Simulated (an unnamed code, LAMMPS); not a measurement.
# 47In2O3-53ZnO (mol %) with crystalline order left by the classical run (65 atoms): cost and accuracy of settings, part 2 of 3

Aim: see how far forces, energy, pressure and gap of 47In2O3-53ZnO (mol %) with crystalline order left by the classical run (65 atoms) move when the settings change, and what each change costs. A setting counts as converged where the r.m.s. difference of forces stays under 1 % of the r.m.s. force.

unnamed code; Kohn-Sham DFT, PBE, PAW (set soft_2), plane waves.

The cell: 18 In, 10 Zn and 37 O. The quench rate of 300 K/ps is orders of magnitude faster than experiment. The network of bonds at the start is that of the classical potential that made the cell.

So far. Step 4 (K-mesh 3×3×3): Forces differ from the reference by 1.2 meV/Å r.m.s., 0.33 % of their size, within a tolerance of 1 %; the energy by -0.39 meV/atom. It took 3.5 min and 10 cycles; the reference's time can't be set against it, since the two runs asked for unlike analyses.

**5. Γ point alone**

Dropping to Γ tests how far the cell itself samples the zone.

input.yaml reads:

```yaml
crystal:
  lattice:
    - [9.44147, 0.0, 0.0]
    - [0.0, 9.44147, 0.0]
    - [0.0, 0.0, 9.44147]
  atoms:
    [... the 65 atom lines of step 3 ...]
kpoints:
  mp_grid: { grid: [1, 1, 1] }
hamiltonian:
  xc: pbe
scf:
  occupations: { method: gaussian, width: 0.05 }
output:
  forces: true
  stress: true
  populations: true
  dos:
    method: { smearing: { sigma: 0.15 } }
    de: 0.1
    projected: { site_lists: { In: [In], O: [O], Zn: [Zn] } }
  eigenvalues: true
```

Started as:

```bash
> dft run input.yaml --threads 4 --pin off --max-ram 8192MiB --backend cpu --events-out ev --progress --plain --runs-dir out
```

Numbers of over 12 decimals in the logs are rounded to 6 here.

The log of the run:

```text
[...]
Crystal: 65 atoms, lattice volume = 841.625 Å³
Basis set: ecut = 420 eV, 16375 PW (Γ), exchange–correlation on 128×128×128 points (8 copies of the dense FFT grid, shifted against one another)
Bands: 353, of which v1, the nominal top of the filled ones, is band 288 counted from 1 (287 counted from 0)
Symmetry: 1 space group operations
[...]
k-points: 1
[...]
SCF iter   1: F=—  HF=-154940.219258 eV  |F-HF|=—  |Δ(HF+E_count)|=         —  Δρ=3.52e-3  dr2=1.13e-1  ethr=1.77e-3  ⟨swp⟩=6.0  Hψ=1504  notcnv=0  defer=12
[...]
SCF iter  10: F=-154940.201708 eV  HF=-154940.201708 eV  |F-HF|=2.67e-8  |Δ(HF+E_count)|=   5.97e-8  Δρ=1.76e-6  dr2=3.82e-8  ethr=1.74e-11  ⟨swp⟩=10.0  Hψ=1883  notcnv=0
SCF 1 converged in 10 iterations: F = -154940.201708 eV  dr2 = 3.82e-8
[...]
SCF converged after 10 iterations
Free energy (F): -154940.201708 eV
[...]
Internal energy: -154940.201705 eV  (E = F + TS)
E sigma→0 (E₀):  -154940.201707 eV
Entropy (-TS):   -0.000003 eV (-0.000 meV/atom)
Fermi energy:    8.428876 eV
[...]
--- Forces (eV/Å), atoms counted from 1 ---
  atom   1  In     0.39909787     0.07606857     0.02119465
  atom   2  In     0.45423136     0.11673132     0.55145981
  atom   3  In    -0.26725569    -0.30813033     0.11461479
  atom   4  In     0.07897742     0.44306340    -0.36550361
  atom   5  In    -0.16759188     0.19493614    -0.15809335
  atom   6  In     0.49479211    -0.09205825    -0.41568658
  atom   7  In    -0.06701216    -0.55509217     0.65962134
  atom   8  In     0.09234188    -0.70888610    -0.50854496
  atom   9  In     0.00635249    -0.34819455     0.20133010
  atom  10  In    -0.31075008     0.37981575     0.08781343
  atom  11  In    -0.09656485    -0.06967336    -0.09034053
  atom  12  In    -0.93509950    -1.10339615     0.38828410
  atom  13  In     0.58017619    -0.76034235    -0.12975824
  atom  14  In     0.36415518     0.10547987     0.24774297
[...]
atom  64  O      0.21459708     0.05834367     0.18241866
  atom  65  O      0.17003519    -0.37496473    -0.36636403
  max |Σ_I F_I| component: 4.36e-5 eV/Å
--- Stress (GPa, compression-positive) ---
        3.527033       0.222245       0.347182
        0.222245       2.323870      -0.489893
        0.347182      -0.489893      -0.776945
  P = ⅓ Tr σ = 1.6913 GPa (16.913 kbar)
--- Band table (eV) ---
[...]
--- Löwdin populations: 65 sites ---
  site symbol       q [e]
     0     In     11.9222
     1     In     11.9719
     2     In     11.9680
[...]
64      O      7.0466
  spilling = 0.004880 (of n_electrons = 576.000000)
```

Run time: 11 s. Hardware: 4 threads of Intel Xeon Platinum 8375C at 2.90GHz (Ice Lake), shared host; peak memory 1.2 GiB.

Forces differ from the reference by 37 meV/Å r.m.s., 10 % of their size, far over a tolerance of 1 %; the energy by +25 meV/atom and the pressure by -0.041 GPa. The setting is coarser than the default on purpose.

**6. Support functions low**

The cell is solved in localised support functions. The level low gives here a grid of 54×54×54 points and a radius of 3.63 Å.

This step: Kohn-Sham DFT, PBE, PAW (set soft_2), localised support functions (low) (unnamed code).

input.yaml, the sections that differ from step 5:

```yaml
kpoints:
  mp_grid: { grid: [2, 2, 2] }
scf:
  occupations: { method: gaussian, width: 0.05 }
  eigensolver: { kind: { support_functions: { accuracy: low } } }
  max_iter: 150
output:
  forces: true
  stress: true
# crystal, hamiltonian: as in step 5
```

The log of the run:

```text
Warning: scf.eigensolver.kind.support_functions: disabling space-group detection — the functions' gradient is summed over unrotated k-points, so no spatial operation reduces the k-mesh or symmetrises the density; time reversal is kept, so that k and −k are solved as one point where they differ and the mesh holds both, and exact exchange and, on two spinor components, a DFT+U term hold to it where the run has them: [...]
settings of this run that can trade accuracy for cost: scf.eigensolver.kind.support_functions; scf.eigensolver.kind.support_functions.accuracy: low [...]
[...]
Crystal: 65 atoms, lattice volume = 841.625 Å³
Basis set: ecut = 420 eV, 16375 PW (Γ), exchange–correlation on 144×144×144 points (8 copies of the dense FFT grid, shifted against one another)
Bands: 346, of which v1, the nominal top of the filled ones, is band 288 counted from 1 (287 counted from 0)
Symmetry: 1 space group operations
k-points: 8
[...]
Eigensolver: Support functions (low, 54×54×54 points, laid for a spacing of at most 0.186952 Å, radius 3.629741 Å, 2 species' potentials softened for the grid, 3 wholly corrected for its errors in the mean over positions, 3 with the egg-box correction, energy correction by stochastic trace)
[...]
SCF iter   1: F=—  HF=-154896.667634 eV  |F-HF|=—  |Δ(HF+E_count)|=         —  Δρ=9.90e-2  dr2=5.79e1  ethr=1.00e-1
[...]
SCF iter  12: F=—  HF=-154942.200859 eV  |F-HF|=—  |Δ(HF+E_count)|=   3.37e-3  Δρ=8.27e-5  dr2=3.40e-5  ethr=2.77e-8  κ⁻¹=1.8e-5(r=7)
SCF iter  13: F=-154942.203466 eV  HF=-154942.203472 eV  |F-HF|=5.41e-6  |Δ(HF+E_count)|=   2.61e-3  Δρ=2.76e-5  dr2=7.13e-6  ethr=5.91e-9
SCF 1 converged in 13 iterations: F = -154942.238034 eV  dr2 = 7.13e-6
[...]
SCF converged after 13 iterations
Stability not checked: this state was not tested for a lower state beside it, because the mixer in use, unlike msr1, does not test its closes by its own steps (another_mixer; see scf.mixing.algorithm and scf.lower_state_search)
Free energy (F): -154942.238034 eV
[...]
Internal energy: -154942.238034 eV  (E = F + TS)
E sigma→0 (E₀):  -154942.238034 eV
Entropy (-TS):   -0.000000 eV (-0.000 meV/atom)
Fermi energy:    8.419281 eV
[...]
Σ components = -154942.238034   (vs F -154942.238034, Δ=0.00e0)
--- Forces (eV/Å), atoms counted from 1 ---
  atom   1  In     0.37667354     0.08796117     0.00664156
  atom   2  In     0.45837385     0.12395801     0.56880709
  atom   3  In    -0.23817135    -0.26143201     0.12621607
  atom   4  In     0.05907671     0.42877223    -0.34386726
[...]
atom  65  O      0.17232856    -0.35085953    -0.31242716
  max |Σ_I F_I| component: 2.83e-3 eV/Å
--- Stress (GPa, compression-positive) ---
        3.136295       0.279184       0.299514
        0.279183       1.903951      -0.450791
        0.299514      -0.450791       0.047168
  P = ⅓ Tr σ = 1.6958 GPa (16.958 kbar)
--- Band table (eV; the first three rows and the last of 8) ---
[...]
guard bands above this table: 50 of the run's 346 bands (output.publish_guard_bands: true publishes all)
[...]
```

The job ended after 2 min (4 threads; peak memory 2.4 GiB).

The program notes that the band table was not solved further than the SCF left it and it switched symmetry off.

Keys that differ from the reference: support_functions.accuracy = "low" and scf.max_iter = 150.

Forces differ from the reference by 1.4 meV/Å r.m.s., 0.41 % of their size, within a tolerance of 1 %; the energy by -6.0 meV/atom and the pressure by -0.036 GPa. It took 2 min and 13 cycles; the reference's time can't be set against it, since the two runs asked for unlike analyses. The two runs also began from different starting densities, which bears on cycles and time.

**7. Cutoff 600 eV**

A higher cutoff tests whether the basis of the reference is converged. It goes from 420 to 600 eV.

This step: Kohn-Sham DFT, PBE, PAW (set soft_2), plane waves (unnamed code).

input.yaml, the sections that differ from step 6:

```yaml
scf:
  occupations: { method: gaussian, width: 0.05 }
output:
  forces: true
  stress: true
  populations: intrinsic
  dos:
    method: { smearing: { sigma: 0.15 } }
    de: 0.1
    projected: { site_lists: { In: [In], O: [O], Zn: [Zn] } }
  eigenvalues: true
basis:
  ecutwfc: "600 eV"
# crystal, kpoints, hamiltonian: as in step 6
```

The log of the run:

```text
[...]
Crystal: 65 atoms, lattice volume = 841.625 Å³
Basis set: ecut = 600 eV, 28113 PW (Γ), exchange–correlation on 160×160×160 points (8 copies of the dense FFT grid, shifted against one another)
Bands: 353, of which v1, the nominal top of the filled ones, is band 288 counted from 1 (287 counted from 0)
Symmetry: 1 space group operations
[...]
k-points: 8
[...]
SCF iter   1: F=—  HF=-154942.187553 eV  |F-HF|=—  |Δ(HF+E_count)|=         —  Δρ=2.54e-3  dr2=7.49e-2  ethr=1.77e-3  ⟨swp⟩=6.0  Hψ=11893  notcnv=0  defer=106
[...]
SCF iter   9: F=—  HF=-154942.178669 eV  |F-HF|=—  |Δ(HF+E_count)|=   4.75e-7  Δρ=5.03e-6  dr2=1.98e-7  ethr=1.20e-10  ⟨swp⟩=2.0  Hψ=4587  notcnv=0  defer=364
SCF iter  10: F=-154942.178669 eV  HF=-154942.178669 eV  |F-HF|=4.07e-8  |Δ(HF+E_count)|=   4.17e-8  Δρ=2.93e-6  dr2=6.59e-8  ethr=1.74e-11  ⟨swp⟩=11.5  Hψ=15208  notcnv=0
SCF 1 converged in 10 iterations: F = -154942.178669 eV  dr2 = 6.59e-8
[...]
SCF converged after 10 iterations
Free energy (F): -154942.178669 eV
[...]
Internal energy: -154942.178668 eV  (E = F + TS)
E sigma→0 (E₀):  -154942.178669 eV
Entropy (-TS):   -0.000000 eV (-0.000 meV/atom)
Fermi energy:    8.418936 eV
[...]
Σ components = -154942.178669   (vs F -154942.178669, Δ=0.00e0)
--- Forces (eV/Å), atoms counted from 1 ---
  atom   1  In     0.37648777     0.08872941     0.00616890
  atom   2  In     0.45832359     0.12367239     0.56852139
  atom   3  In    -0.23856372    -0.26071390     0.12692867
  atom   4  In     0.05897915     0.42863411    -0.34308180
[...]
atom  65  O      0.17277376    -0.35111505    -0.31206527
  max |Σ_I F_I| component: 3.28e-5 eV/Å
--- Stress (GPa, compression-positive) ---
        3.130553       0.279763       0.300042
        0.279763       1.898297      -0.451412
        0.300042      -0.451412       0.042738
  P = ⅓ Tr σ = 1.6905 GPa (16.905 kbar)
--- Band table (eV; the first three rows and the last of 8) ---
[...]
--- intrinsic populations: 65 sites ---
  site symbol       q [e]
     0     In     11.9489
     1     In     11.9949
     2     In     11.9985
[...]
64      O      7.1485
  spilling = -0.000000 (of n_electrons = 576.000000)
```

It took 1.7 min on 4 threads; peak memory 6.5 GiB; 6.5 min of CPU time.

The program notes that it cut back its work space to fit the memory limit.

Forces differ from the reference by 1.2 meV/Å r.m.s., 0.35 % of their size, within a tolerance of 1 %; the energy by -5.1 meV/atom and the pressure by -0.042 GPa. It took 1.7 min and 10 cycles; the reference's time can't be set against it, since the two runs asked for unlike analyses.

**8. Spin polarised**

Spin is switched on, but no starting moments are typed.

input.yaml, the sections that differ from step 7:

```yaml
scf:
  occupations: { method: gaussian, width: 0.05 }
  lower_state_search: "off"
output:
  forces: true
  stress: true
  populations: intrinsic
  dos:
    method: { smearing: { sigma: 0.1 } }
    de: 0.1
    projected: { site_lists: { In: [In], O: [O], Zn: [Zn] } }
  eigenvalues: true
magnetization:
  spin_polarized: true
# crystal, kpoints, hamiltonian: as in step 7
# basis: removed
```

The log of the run:

```text
[...]
Crystal: 65 atoms, lattice volume = 841.625 Å³
Basis set: ecut = 420 eV, 16375 PW (Γ), exchange–correlation on 128×128×128 points (8 copies of the dense FFT grid, shifted against one another)
Bands: 353, of which v1, the nominal top of the filled ones, is band 288 counted from 1 (287 counted from 0)
Symmetry: 1 space group operations
[...]
k-points: 8
[...]
SCF iter   1: F=—  HF=-154952.446674 eV  |F-HF|=—  |Δ(HF+E_count)|=         —  Δρ=4.02e-2 (↑4.02e-2 ↓4.02e-2)  dr2=3.49e1  dr2_m=0.00e0  M=0.000 μB ∫|m|=0.000 μB  β_m=0.30  ethr=3.10e-3  ⟨swp⟩=5.9  Hψ=10398  notcnv=0  defer=67
[...]
spin=Collinear: Resta preconditioning applied to the charge; magnetization (m = ρ↑ − ρ↓) channel mixes plain (no charge-response kernel on spin).
SCF iter   2: F=—  HF=-154946.014229 eV  |F-HF|=—  |Δ(HF+E_count)|=    6.43e0  Δρ=2.52e-2 (↑2.52e-2 ↓2.52e-2)  dr2=1.48e1  dr2_m=0.00e0  M=0.000 μB ∫|m|=0.000 μB  β_m=0.52  ethr=3.10e-3  ⟨swp⟩=2.0  Hψ=4582  notcnv=0  defer=474
SCF iter   3: F=—  HF=-154942.010304 eV  |F-HF|=—  |Δ(HF+E_count)|=    4.00e0  Δρ=7.33e-3 (↑7.33e-3 ↓7.33e-3)  dr2=1.46e0  dr2_m=0.00e0  M=0.000 μB ∫|m|=0.000 μB  β_m=0.53  ethr=2.57e-3  ⟨swp⟩=2.0  Hψ=4848  notcnv=0  defer=473
[...]
SCF iter  15: F=—  HF=-154941.848825 eV  |F-HF|=—  |Δ(HF+E_count)|=   7.09e-7  Δρ=4.52e-6 (↑4.52e-6 ↓4.52e-6)  dr2=5.33e-7  dr2_m=0.00e0  M=0.000 μB ∫|m|=0.000 μB  β_m=0.73  ethr=5.85e-10  ⟨swp⟩=2.0  Hψ=4556  notcnv=0  defer=458
SCF iter  16: F=-154941.848826 eV  HF=-154941.848825 eV  |F-HF|=2.83e-8  |Δ(HF+E_count)|=   3.31e-7  Δρ=1.24e-6 (↑1.24e-6 ↓1.24e-6)  dr2=6.53e-8  dr2_m=0.00e0  M=0.000 μB ∫|m|=0.000 μB  ethr=1.74e-11  ⟨swp⟩=10.0  Hψ=15989  notcnv=0
SCF 1 converged in 16 iterations: F = -154941.848826 eV  dr2 = 6.53e-8
[...]
SCF converged after 16 iterations
Magnetization: 0.0000 μB (288.0000 up, 288.0000 down)
Absolute magnetization: 0.0000 μB (∫|ρ↑−ρ↓|)
[...]
Per-site moments (μB) at R_I (Å): [(0.0, 0.895148), (0.0, 0.851524), (0.0, 0.890755), (0.0, 0.903055), (0.0, 0.860820), (0.0, 0.887189), (0.0, 0.870727), (0.0, 0.853471), [...]
Free energy (F): -154941.848826 eV
[...]
Internal energy: -154941.848825 eV  (E = F + TS)
E sigma→0 (E₀):  -154941.848825 eV
Entropy (-TS):   -0.000000 eV (-0.000 meV/atom)
Fermi energy:    8.419412 eV
[...]
Σ components = -154941.848826   (vs F -154941.848826, Δ=0.00e0)
--- Forces (eV/Å), atoms counted from 1 ---
  atom   1  In     0.37575639     0.08831293     0.00578611
  atom   2  In     0.45861182     0.12361320     0.56890524
  atom   3  In    -0.23765150    -0.26051211     0.12786704
  atom   4  In     0.05915349     0.42859744    -0.34191542
[...]
atom  65  O      0.17170146    -0.34978319    -0.31034872
  max |Σ_I F_I| component: 6.28e-5 eV/Å
--- Stress (GPa, compression-positive) ---
        3.173043       0.281186       0.299427
        0.281186       1.939835      -0.453058
        0.299427      -0.453058       0.083234
  P = ⅓ Tr σ = 1.7320 GPa (17.320 kbar)
--- Band table (eV; the first three rows and the last of 16) ---
[...]
--- intrinsic populations: 65 sites ---
  site symbol       q [e]    m [muB]
     0     In     11.9484     0.0000
     1     In     11.9943     0.0000
     2     In     11.9980     0.0000
[...]
64      O      7.1487     0.0000
  spilling = 0.000000 (of n_electrons = 576.000000)
```

Elapsed: 2.4 min, on 4 threads; peak memory 6.7 GiB.

The program notes that spin was on with no starting moments.

Keys that differ from the reference: magnetization.spin_polarized = true and scf.lower_state_search = "off".

Forces differ from the reference by 0.01 meV/Å r.m.s., 0.003 % of their size. It took 2.4 min and 16 cycles; the reference's time can't be set against it, since the two runs asked for unlike analyses. The run ended on the unpolarised solution; from a start without moments that doesn't show that none is preferred.

The run gave:

* free energy: -154941.8488 eV
* free energy per atom: -2383.7208 eV/atom
* SCF cycles: 16
* pressure: 1.732 GPa
* r.m.s. force component: 0.3519 eV/Å
* longest force: 1.484 eV/Å
* Fermi energy: 8.419 eV
* gap (highest filled to lowest empty level): 0.3175 eV

Length of the force by element and coordination:

| element | coordination | atoms | mean length of the force (eV/Å) | spread | least | most |
| --- | --- | --- | --- | --- | --- | --- |
| In | all | 18 | 0.638 | 0.306 | 0.141 | 1.48 |
| In | 4 | 2 | 1.22 | 0.259 | 0.965 | 1.48 |
| In | 5 | 6 | 0.692 | 0.191 | 0.417 | 0.936 |
| In | 6 | 10 | 0.488 | 0.201 | 0.141 | 0.877 |
| O | all | 37 | 0.565 | 0.212 | 0.134 | 1.05 |
| O | 3 | 5 | 0.648 | 0.227 | 0.266 | 0.864 |
| O | 4 | 29 | 0.543 | 0.212 | 0.134 | 1.05 |
| O | 5 | 3 | 0.645 | 0.107 | 0.500 | 0.754 |
| Zn | all | 10 | 0.375 | 0.155 | 0.203 | 0.688 |
| Zn | 4 | 3 | 0.497 | 0.168 | 0.280 | 0.688 |
| Zn | 5 | 6 | 0.317 | 0.123 | 0.203 | 0.548 |
| Zn | 6 | 1 | 0.357 | 0 | 0.357 | 0.357 |

Intrinsic-atomic-orbital charges by element and coordination:

| element | coordination | atoms | mean charge (e) | spread | least | most |
| --- | --- | --- | --- | --- | --- | --- |
| In | all | 18 | 1.08 | 0.0503 | 1.00 | 1.18 |
| In | 4 | 2 | 1.15 | 0.0076 | 1.14 | 1.16 |
| In | 5 | 6 | 1.10 | 0.0526 | 1.01 | 1.18 |
| In | 6 | 10 | 1.06 | 0.0309 | 1.00 | 1.12 |
| O | all | 37 | -0.920 | 0.106 | -1.19 | -0.769 |
| O | 3 | 5 | -0.876 | 0.0591 | -0.944 | -0.805 |
| O | 4 | 29 | -0.909 | 0.0975 | -1.15 | -0.769 |
| O | 5 | 3 | -1.10 | 0.0669 | -1.19 | -1.04 |
| Zn | all | 10 | 1.46 | 0.0217 | 1.42 | 1.50 |
| Zn | 4 | 3 | 1.46 | 0.0296 | 1.42 | 1.50 |
| Zn | 5 | 6 | 1.45 | 0.0182 | 1.42 | 1.48 |
| Zn | 6 | 1 | 1.47 | 0 | 1.47 | 1.47 |

Density of states as counts of states in windows of 1 eV (from the Fermi level), total and the larger projections:

| from (eV) | to (eV) | total up | total down | O p | Zn d | In d |
| --- | --- | --- | --- | --- | --- | --- |
| -14 | -13 | 36.3 | 36.3 | 1.5 | 0.0 | 70.2 |
| -13 | -12 | 49.0 | 49.0 | 1.5 | 0.1 | 92.7 |
| -12 | -11 | 4.8 | 4.8 | 0.2 | 0.0 | 7.8 |
| -11 | -7 | 0.0 | 0.0 | 0.0 | 0.0 | 0.0 |
| -7 | -6 | 7.2 | 7.2 | 6.6 | 4.2 | 0.2 |
| -6 | -5 | 35.0 | 35.0 | 17.0 | 46.2 | 0.4 |
| -5 | -4 | 30.4 | 30.4 | 17.6 | 35.5 | 0.4 |
| -4 | -3 | 20.1 | 20.1 | 25.9 | 6.1 | 0.5 |
| -3 | -2 | 22.1 | 22.1 | 35.6 | 2.7 | 0.6 |
| -2 | -1 | 27.2 | 27.2 | 48.0 | 2.4 | 0.8 |
| -1 | 0 | 18.9 | 18.9 | 34.1 | 2.1 | 0.5 |
| 0 | 1 | 0.1 | 0.1 | 0.0 | 0.0 | 0.0 |
| 1 | 2 | 0.8 | 0.8 | 0.5 | 0.0 | 0.0 |
| 2 | 3 | 2.0 | 2.0 | 1.4 | 0.0 | 0.0 |
| 3 | 4 | 5.1 | 5.1 | 3.1 | 0.0 | 0.0 |
| 4 | 5 | 8.3 | 8.3 | 4.4 | 0.0 | 0.0 |

Between -19 and -14 eV lie 74 more states.

The levels nearest the highest filled one (over half full), pooled over k-points and spins:

| level less the highest filled one (eV) | occupation |
| --- | --- |
| -0.0055 | 1 |
| -0.0055 | 1 |
| -0.0016 | 1 |
| -0.0016 | 1 |
| 0 | 1 |
| 0 | 1 |
| 0.318 | 0 |
| 0.318 | 0 |
| 1.62 | 0 |
| 1.62 | 0 |
| 1.69 | 0 |
| 1.69 | 0 |

(Part 2 of 3 ends here.)

[Logs are printed without paths, hosts, clocks, repeated set-up lines and the standing remarks that a program may print on its own settings, such as how far it seeks lower states.]

[Hosts, paths, dates, database ids (printed as entryN), source tags and the programs' standing remarks are cut or masked in the printed files.]
